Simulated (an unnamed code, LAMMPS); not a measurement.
# How settings change the result for aqueous Li+ and Br-, 4.3 mol of salt per kg of water at 280 K (202 atoms), part 2 of 3

Aim: see how far forces, energy, pressure and gap of aqueous Li+ and Br-, 4.3 mol of salt per kg of water at 280 K (202 atoms) move when the settings change, and what each change costs. A setting counts as converged where the r.m.s. difference of forces stays under 1 % of the r.m.s. force.

unnamed code; Kohn-Sham DFT, PBE+D3(BJ), PAW (set soft_2), plane waves.

The cell: 64 O, 128 H, 5 Li and 5 Br. The network of contacts between molecules at the start is that of the classical potential that made the cell. The density was typed from a rule of thumb and may lie off the real one at this temperature. Sampling is at Γ alone, for a cell whose shortest periodic width is 13 Å.

So far. Step 4 (Functional LDA (no dispersion)): Forces differ from the reference by 174 meV/Å r.m.s., 34 % of their size; the pressure by -1.1 GPa and the gap by -0.34 eV.

**5. Support functions high**

With localised support functions most steps grow linearly with size, though the diagonalisation grows faster unless the density matrix is cut; this run measures error and cost at this size. Besides, the program derives a nominal cutoff of 631 eV for this run, against the reference's 420.

This step: Kohn-Sham DFT, PBE+D3(BJ), PAW (set soft_2), localised support functions (high) (unnamed code).

File input.yaml:

```yaml
crystal:
  lattice:
    - [12.84699, 0.0, 0.0]
    - [0.0, 12.84699, 0.0]
    - [0.0, 0.0, 12.84699]
  atoms:
    [... the 202 atom lines of step 3 ...]
kpoints:
  mp_grid: { grid: [1, 1, 1] }
hamiltonian:
  xc: pbe
  dispersion: d3bj
scf:
  occupations: { method: fixed }
  eigensolver: { kind: { support_functions: { accuracy: high } } }
  max_iter: 150
output:
  forces: true
  stress: true
  populations: true
  dos:
    method: { smearing: { sigma: 0.1 } }
    de: 0.1
    projected: { site_lists: { Br: [Br], H: [H], Li: [Li], O: [O] } }
  eigenvalues: true
```

On the command line:

```sh
> dft run input.yaml --threads 8 --pin off --max-ram 15872MiB --backend cpu --events-out ev --progress --plain --runs-dir out
```

Numbers of over 12 decimals in the logs are rounded to 6 here.

Output:

```text
Warning: scf.eigensolver.kind.support_functions: disabling space-group detection — the functions' gradient is summed over unrotated k-points, so no spatial operation reduces the k-mesh or symmetrises the density; time reversal is kept, so that k and −k are solved as one point where they differ and the mesh holds both, and exact exchange and, on two spinor components, a DFT+U term hold to it where the run has them: [...]
Warning: basis.ecutwfc = 631 eV, auto-derived: no grid that the accuracy of the support functions lays serves the files at the lower one that their records recommend; a deck with other species or settings can derive another value
settings of this run that can trade accuracy for cost: scf.eigensolver.kind.support_functions [...]
[...]
Crystal: 202 atoms, lattice volume = 2120.333 Å³
Basis set: ecut = 631 eV, 76405 PW (Γ), exchange–correlation on 250×250×250 points (8 copies of the dense FFT grid, shifted against one another)
Bands: 338, of which v1, the nominal top of the filled ones, is band 281 counted from 1 (280 counted from 0)
Symmetry: 1 space group operations
k-points: 1
[...]
SCF iter   1: F=—  HF=-53335.304158 eV  |F-HF|=—  |Δ(HF+E_count)|=         —  Δρ=9.07e-2  dr2=1.50e2  ethr=1.00e-1
[...]
SCF iter  17: F=—  HF=-53339.469304 eV  |F-HF|=—  |Δ(HF+E_count)|=   4.78e-4  Δρ=1.55e-6  dr2=7.31e-8  ethr=3.68e-11  κ⁻¹=4.8e-6(r=7)
SCF iter  18: F=-53339.469643 eV  HF=-53339.469643 eV  |F-HF|=4.26e-9  |Δ(HF+E_count)|=   3.39e-4  Δρ=6.22e-7  dr2=8.44e-9  ethr=1.30e-11
SCF 1 converged in 18 iterations: F = -53339.473761 eV  dr2 = 8.44e-9
[...]
output.dos: on the support functions the solved levels are converged up to 7.675 eV from the Fermi level, so that the curves end at 7.072 eV, below the run's highest bands: a larger scf.n_extra_bands or scf.max_iter (beside forces or a stress its default or more) can extend them
SCF converged after 18 iterations
Stability not checked: this state was not tested for a lower state beside it, because the mixer in use, unlike msr1, does not test its closes by its own steps (another_mixer; see scf.mixing.algorithm and scf.lower_state_search)
Free energy (F): -53339.473761 eV
[...]
Internal energy: -53339.473761 eV  (E = F + TS)
E sigma→0 (E₀):  -53339.473761 eV
Fermi energy:    -1.737526 eV
[...]
Σ components = -53339.473761   (vs F -53339.473761, Δ=0.00e0)
--- Forces (eV/Å), atoms counted from 1 ---
  atom   1  O     -0.48797351     0.29443696    -0.29431571
  atom   2  H      0.80603677     0.52925637     1.22986365
  atom   3  H     -0.24350289    -1.20022510    -0.78803726
  atom   4  O      0.11996335     0.11247405    -1.03565530
[...]
atom 202  Br    -0.17655478    -0.06150672     0.03675643
  max |Σ_I F_I| component: 8.67e-4 eV/Å
--- Stress (GPa, compression-positive) ---
       -2.269436       0.112144      -0.096176
        0.112144      -2.389631      -0.090810
       -0.096176      -0.090810      -2.690542
  P = ⅓ Tr σ = -2.4499 GPa (-24.499 kbar)
--- Band table (eV) ---
[...]
--- Löwdin populations: 202 sites ---
  site symbol       q [e]
     0      O      6.7050
     1      H      0.5897
     2      H      0.6055
[...]
201     Br      7.4964
  spilling = 0.010301 (of n_electrons = 562.000000)
[...]
```

Run time: 5.1 min. Hardware: 8 threads of Intel Xeon Platinum 8488C (Sapphire Rapids), shared host; peak memory 13 GiB.

The program notes that the band table was not solved further than the SCF left it and it switched symmetry off.

Keys that differ from the reference: support_functions.accuracy = "high" and scf.max_iter = 150.

Forces differ from the reference by 12 meV/Å r.m.s., 2.4 % of their size, over a tolerance of 1 %; the energy by -5.7 meV/atom and the pressure by -0.071 GPa. It took 5.1 min and 18 cycles; the reference's time can't be set against it, since the two runs asked for unlike analyses.

**6. Cutoff 200 eV**

The basis is cut, and this run measures the price in accuracy. It goes from 420 to 200 eV.

This step: Kohn-Sham DFT, PBE+D3(BJ), PAW (set soft_2), plane waves (unnamed code).

Changes to input.yaml since step 5:

```diff
@@ -14,4 +14,2 @@
   occupations: { method: fixed }
-  eigensolver: { kind: { support_functions: { accuracy: high } } }
-  max_iter: 150
 output:
@@ -25 +23,3 @@
   eigenvalues: true
+basis:
+  ecutwfc: "200 eV"
```

Output:

```text
Warning: basis.ecutwfc = 200 eV is below the records' recommended 420 eV, and the density's cutoff is lower with it unless basis.ecutrho_ratio is high enough to keep the records' density cutoff: compare with a run at a higher cutoff
[...]
Crystal: 202 atoms, lattice volume = 2120.333 Å³
Basis set: ecut = 200 eV, 13613 PW (Γ), exchange–correlation on 120×120×120 points (8 copies of the dense FFT grid, shifted against one another)
Bands: 483, of which v1, the nominal top of the filled ones, is band 281 counted from 1 (280 counted from 0)
Symmetry: 1 space group operations
[...]
k-points: 1
[...]
SCF iter   1: F=—  HF=-52933.204642 eV  |F-HF|=—  |Δ(HF+E_count)|=         —  Δρ=1.06e-1  dr2=9.54e1  ethr=1.77e-3  ⟨swp⟩=5.0  Hψ=1655  notcnv=0  defer=199
[...]
SCF iter  11: F=-52900.939804 eV  HF=-52900.939804 eV  |F-HF|=8.59e-10  |Δ(HF+E_count)|=   3.47e-8  Δρ=4.82e-7  dr2=3.93e-9  ethr=1.78e-11  ⟨swp⟩=4.0  Hψ=1098  notcnv=0
SCF 1 converged in 11 iterations: F = -52900.939804 eV  dr2 = 3.93e-9
[...]
SCF converged after 11 iterations
Free energy (F): -52900.939804 eV
[...]
Internal energy: -52900.939804 eV  (E = F + TS)
E sigma→0 (E₀):  -52900.939804 eV
Fermi energy:    -1.679210 eV
[...]
--- Forces (eV/Å), atoms counted from 1 ---
  atom   1  O     -0.80779475     1.03209539    -0.65143538
  atom   2  H      1.32836830     0.63101836     2.03521343
  atom   3  H     -0.42669406    -2.06628626    -1.09723192
  atom   4  O      0.12750372     0.43601846    -1.76196721
  atom   5  H      1.16615325    -1.87746403     0.32161350
  atom   6  H     -1.19102663     0.94267738     1.12633592
  atom   7  O      0.10397348    -1.41693997    -0.57482336
  atom   8  H      0.07057101    -0.60988989     1.63989967
  atom   9  H      0.22161281     1.51108046    -1.17982970
  atom  10  O      0.78579460     0.26720111     1.49475972
  atom  11  H     -1.98878177     0.12526152    -0.69041713
  atom  12  H      1.33260382    -0.41446502    -1.07516458
  atom  13  O     -1.02802275    -0.39486934    -0.73836428
  atom  14  H      1.13769482     1.14507318     0.78866684
[...]
atom 201  Br    -0.04270107     0.19466805     0.46435382
  atom 202  Br    -0.19576299    -0.01934541     0.08519371
  max |Σ_I F_I| component: 7.62e-4 eV/Å
--- Stress (GPa, compression-positive) ---
       -5.403463       0.058747      -0.142868
        0.058748      -5.578187      -0.059215
       -0.142868      -0.059216      -5.781209
  P = ⅓ Tr σ = -5.5876 GPa (-55.876 kbar)
--- Band table (eV) ---
[...]
--- Löwdin populations: 202 sites ---
  site symbol       q [e]
     0      O      6.7551
     1      H      0.5722
     2      H      0.5897
[...]
201     Br      7.4836
  spilling = 0.009262 (of n_electrons = 562.000000)
```

Wall time 7.1 s (8 threads); peak memory 1.4 GiB.

The program notes that the cutoff lies under the one recommended for these potentials.

Forces differ from the reference by 550 meV/Å r.m.s., 108 % of their size, far over a tolerance of 1 %; the energy by +2165 meV/atom, the pressure by -3.2 GPa and the gap by -0.32 eV. The setting is coarser than the default on purpose.

**7. Dispersion off**

The dispersion term is taken out, to show its share in the forces. Such a term doesn't depend on the density, so the levels stay.

This step: Kohn-Sham DFT, PBE, PAW (set soft_2), plane waves (unnamed code).

input.yaml, the sections that differ from step 6:

```yaml
hamiltonian:
  xc: pbe
output:
  forces: true
  stress: true
  populations: true
  dos:
    method: { smearing: { sigma: 0.08 } }
    de: 0.1
    projected: { site_lists: { Br: [Br], H: [H], Li: [Li], O: [O] } }
  eigenvalues: true
# crystal, kpoints, scf: as in step 6
# basis: removed
```

Output:

```text
[...]
Crystal: 202 atoms, lattice volume = 2120.333 Å³
Basis set: ecut = 420 eV, 41395 PW (Γ), exchange–correlation on 180×180×180 points (8 copies of the dense FFT grid, shifted against one another)
Bands: 483, of which v1, the nominal top of the filled ones, is band 281 counted from 1 (280 counted from 0)
Symmetry: 1 space group operations
[...]
k-points: 1
[...]
SCF iter   1: F=—  HF=-53330.151538 eV  |F-HF|=—  |Δ(HF+E_count)|=         —  Δρ=2.77e-3  dr2=2.04e-1  ethr=1.77e-3  ⟨swp⟩=5.0  Hψ=1733  notcnv=0  defer=199
[...]
SCF iter   8: F=—  HF=-53330.011285 eV  |F-HF|=—  |Δ(HF+E_count)|=   7.74e-7  Δρ=4.24e-6  dr2=2.92e-7  ethr=1.52e-10  ⟨swp⟩=2.0  Hψ=562  notcnv=0  defer=196
SCF iter   9: F=-53330.011285 eV  HF=-53330.011285 eV  |F-HF|=5.52e-9  |Δ(HF+E_count)|=   2.33e-8  Δρ=8.17e-7  dr2=1.17e-8  ethr=1.78e-11  ⟨swp⟩=17.0  Hψ=3819  notcnv=0
SCF 1 converged in 9 iterations: F = -53330.011285 eV  dr2 = 1.17e-8
[...]
SCF converged after 9 iterations
Free energy (F): -53330.011285 eV
[...]
Internal energy: -53330.011285 eV  (E = F + TS)
E sigma→0 (E₀):  -53330.011285 eV
Fermi energy:    -1.736650 eV
[...]
Σ components = -53330.011285   (vs F -53330.011285, Δ=0.00e0)
--- Forces (eV/Å), atoms counted from 1 ---
  atom   1  O     -0.48531578     0.27187204    -0.28913871
  atom   2  H      0.79495516     0.52496457     1.21469799
  atom   3  H     -0.24179354    -1.18626911    -0.78656791
  atom   4  O      0.11814140     0.09986427    -1.01632673
[...]
atom 202  Br    -0.17206219    -0.06074829     0.02419554
  max |Σ_I F_I| component: 9.34e-5 eV/Å
--- Stress (GPa, compression-positive) ---
       -1.517820       0.117752      -0.095919
        0.117752      -1.639117      -0.085859
       -0.095919      -0.085859      -1.940057
  P = ⅓ Tr σ = -1.6990 GPa (-16.990 kbar)
--- Band table (eV) ---
[...]
--- Löwdin populations: 202 sites ---
  site symbol       q [e]
     0      O      6.7056
     1      H      0.5895
     2      H      0.6054
[...]
201     Br      7.4964
  spilling = 0.010279 (of n_electrons = 562.000000)
```

Run time: 12 s. Hardware: 8 threads; peak memory 3.1 GiB.

Forces differ from the reference by 2.7 meV/Å r.m.s., 0.53 % of their size; the pressure by +0.68 GPa.

**8. Another try, on a changed input**

The input is spoilt on purpose; the run shows how that looks.

This step: Kohn-Sham DFT, PBE+D3(BJ), PAW (set soft_2), localised support functions (low) (unnamed code).

input.yaml, the sections that differ from step 7:

```yaml
hamiltonian:
  xc: pbe
  dispersion: d3bj
scf:
  occupations: { method: tetrahedron }
  eigensolver: { kind: { support_functions: { accuracy: low } } }
  max_iter: 75
output:
  forces: true
# crystal, kpoints: as in step 7
```

Output:

```text
Error: scf.eigensolver.kind.support_functions with scf.occupations.method: tetrahedron|tetrahedron_uncorrected — tetrahedra are not implemented on support functions; set another scf.occupations.method, or use scf.eigensolver.kind: auto
```

The job ended after 0.03 s (8 threads; peak memory 0.044 GiB).

The run ended with an error.

The program's message: “Error: scf.eigensolver.kind.support_functions with scf.occupations.method: tetrahedron|tetrahedron_uncorrected — tetrahedra are not implemented on support functions; set another scf.occupations.method …”

The fault in the input: tetrahedra on support functions (support_functions.accuracy = "low" and scf.occupations.method = "tetrahedron"). The fix is to go back to the occupations of the reference.

**9. Cost against change**

Differences are against the plane-wave reference (Kohn-Sham DFT, PBE+D3(BJ), PAW (set soft_2), plane waves), whose r.m.s. force component is 0.508 eV/Å. Energies are set beside the reference only for runs with its functional, potentials and electron count. The program adds a Pulay correction for the finite basis to its stress, so pressure follows the cutoff otherwise than in a code without one. Times are for 8 threads of Intel Xeon Platinum 8488C (Sapphire Rapids), shared host. The reference's time includes ELF and grids, which some other runs skip.

```csv
run,"Δ force, r.m.s. (meV/Å)",share of r.m.s. force (%),Δ energy (meV/atom),Δ pressure (GPa),Δ gap (eV),cycles,time,host memory (GiB)
reference,-,-,-,-,-,9,15 s,3.1
functional LDA (no dispersion),174,34.4,-,-1.13,-0.344,9,14 s,2.9
support functions high,12.1,2.38,-5.72,-0.0712,7.0e-4,18,5.1 min,13
cutoff 200 eV,550,108,2165,-3.21,-0.323,11,7.1 s,1.4
dispersion off,2.67,0.527,-,0.680,0,9,12 s,3.1
```

**10. What the reference run shows**

The comparisons rest on this run, so its electronic structure is set out here.

Neighbours are counted within 1.21 Å (H-O), 2.38 Å (O-Li).

Length of the force by element and coordination:

```csv
element,coordination,atoms,mean length of the force (eV/Å),spread,least,most
Br,all,5,0.448,0.234,0.175,0.786
H,all,128,0.942,0.295,0.268,1.58
Li,all,5,0.481,0.199,0.208,0.770
O,all,64,0.619,0.258,0.145,1.34
O,2,44,0.578,0.234,0.145,1.12
O,3,20,0.708,0.283,0.279,1.34
```

Löwdin charges by element and coordination (they lack the spilled electrons, 0.029 e an atom on average):

```csv
element,coordination,atoms,mean charge (e),spread,least,most
Br,all,5,-0.455,0.0239,-0.496,-0.422
H,all,128,0.382,0.0159,0.332,0.410
Li,all,5,0.779,0.0074,0.764,0.784
O,all,64,-0.700,0.0273,-0.764,-0.647
O,2,44,-0.687,0.0197,-0.731,-0.647
O,3,20,-0.728,0.019,-0.764,-0.681
```

States in the cell by windows of 1 eV, zero at the Fermi level; the larger projections on atomic orbitals stand beside the total:

```csv
from (eV),to (eV),total,O p,H s,Br p
-14,-13,3.5,0.0,0.2,0.0
-13,-12,6.4,0.0,0.4,0.0
-12,-9,0.0,0.0,0.0,0.0
-9,-8,9.1,6.1,2.7,0.0
-8,-7,47.7,32.5,14.0,0.2
-7,-6,69.1,47.7,19.9,0.3
-6,-5,2.2,1.5,0.6,0.0
-5,-4,25.2,19.4,2.7,0.3
-4,-3,62.8,50.2,4.7,1.0
-3,-2,44.2,38.2,1.7,0.7
-2,-1,83.8,75.8,0.6,6.0
-1,0,68.0,48.3,0.5,18.5
0,1,2.0,1.3,0.0,0.7
1,3,0.0,0.0,0.0,0.0
3,4,0.9,0.0,0.5,0.0
4,5,2.4,0.2,1.4,0.0
```

With fixed occupations the program's Fermi level is the highest filled level; weight inside the gap is the broadening of levels at its edges.

Between -26 and -14 eV lie 128 more states.

The levels nearest the highest filled one (over half full), pooled over k-points and spins:

```csv
level less the highest filled one (eV),occupation
-0.329,2
-0.296,2
-0.220,2
-0.210,2
-0.0858,2
0,2
3.98,0
4.98,0
5.06,0
5.30,0
5.38,0
5.49,0
```

ELF in the ac plane at fractional y = 0.068, with atoms of O and H and Br within 0.2 Å of it. It is the smooth field of the valence electrons, not physical close to the nuclei.

Values in units of 1e-1, 13 rows by 16 columns, each cell a mean:
```
0.4 0.1 0.1 0.2 1.4 3.4 1.7 1.6 7.4 7.8 5.9 0.6 3.7 5.3 2.2 0.7
3.7 1.0 0.3 0.4 2.5 6.2 7.5 2.9 5.7 3.8 1.5 0.5 5.2 7.0 6.0 3.2
6.9 4.6 0.5 0.4 3.3 6.4 7.9 3.2 0.5 0.3 1.1 2.5 1.5 1.2 2.4 7.8
6.5 2.5 0.2 0.1 0.2 1.2 4.2 5.2 6.1 2.3 3.5 4.4 2.6 0.3 1.7 5.8
0.8 0.3 0.0 0.1 0.1 0.8 6.5 5.8 6.1 6.0 0.6 0.6 0.4 3.5 5.0 1.8
0.4 0.0 0.0 0.2 0.2 0.7 6.3 7.4 7.4 4.6 2.9 2.2 0.8 4.4 6.6 3.9
0.1 0.3 1.2 0.6 0.1 0.1 2.1 4.5 4.1 1.1 2.9 3.4 1.1 1.4 1.2 0.9
0.2 3.0 8.1 6.0 1.5 0.1 0.0 0.1 0.1 0.1 0.3 0.5 0.9 4.6 4.7 1.1
0.2 2.4 5.7 4.6 1.5 0.5 2.6 2.3 0.3 1.1 2.4 0.8 4.7 7.6 8.0 3.5
0.2 2.1 4.5 2.1 0.2 2.7 7.6 7.1 1.8 1.3 3.3 1.5 4.6 6.5 5.5 1.6
0.9 6.4 7.1 5.9 0.5 1.4 6.9 5.1 1.2 0.2 0.6 0.3 0.2 0.4 0.4 0.8
2.5 3.0 5.4 4.5 4.4 6.0 3.5 1.1 0.2 0.4 0.1 0.4 1.3 0.4 1.7 5.7
4.4 0.3 0.3 1.4 6.6 7.4 4.4 0.4 3.4 6.3 2.9 0.4 1.2 0.4 1.4 7.2
```
Columns run along a (12.8 Å), rows up along c (12.8 Å). Atoms in or near the plane, at fractional coordinates: O at (0.13, 0.17), H at (0.80, 0.29), H at (0.97, 0.04), H at (0.52, 0.91), O at (0.99, 0.78), H at (0.16, 0.41), O at (0.37, 0.83), H at (0.40, 0.76), Br at (0.49, 0.61).

Valence density in the ac plane at fractional y = 0.068, with atoms of O and H and Br within 0.2 Å of it. It is the smooth field of the valence electrons, not physical close to the nuclei.

Ten steps, logarithmic in the rise over the least value, from '0' (0.0 e/Å³) to '9' (5.7 e/Å³), each cell a mean:
```
1000000001234421012578752000123321111
0000000000122332113677742001246643211
1110000001135775323554321001356665322
5431100001357998421111100001234444345
9863100001256887421000001111111111369
9853100000123466421110012232210001369
6431000000001123333321122222100001245
2100000000000123566553211111000123322
0000000000000124665664210000001244421
0000000000000124665664221111112456421
0000000000000113455543233222112345421
0000000000000001222221123322112442100
0000112100000000000000011111101320000
0001356521000000000000000000001221100
0002467631000000000000000000013565310
0001356531000000000000112110246898520
0001244320000123321001234311257898520
0002343210000246653111244321245554310
0024787420001246653100122210011111100
0136998531001246532000000000000000000
2135787632223334310000000000000001122
4212334422466532100000000000111001355
6310001113688742000112110001111112367
4210000012467631001245431000111111245
```
Columns run along a (12.8 Å), rows up along c (12.8 Å). Atoms in or near the plane, at fractional coordinates: O at (0.13, 0.17), H at (0.80, 0.29), H at (0.97, 0.04), H at (0.52, 0.91), O at (0.99, 0.78), H at (0.16, 0.41), O at (0.37, 0.83), H at (0.40, 0.76), Br at (0.49, 0.61).

Mean Löwdin charges: Br -0.46, H +0.38, Li +0.78, O -0.70 e (they miss 1.0 % of the electrons, so they add up to more than the cell's charge). The largest share in the top eV of filled states is O p (71 % of the projected weight), and in the lowest eV of empty states H s (63 % of the projected weight).

(Continued in part 3 of 3.)

[Logs are printed without paths, hosts, clocks, repeated set-up lines and the standing remarks that a program may print on its own settings, such as how far it seeks lower states.]

[Hosts, paths, dates, database ids (printed as entryN), source tags and the programs' standing remarks are cut or masked in the printed files.]
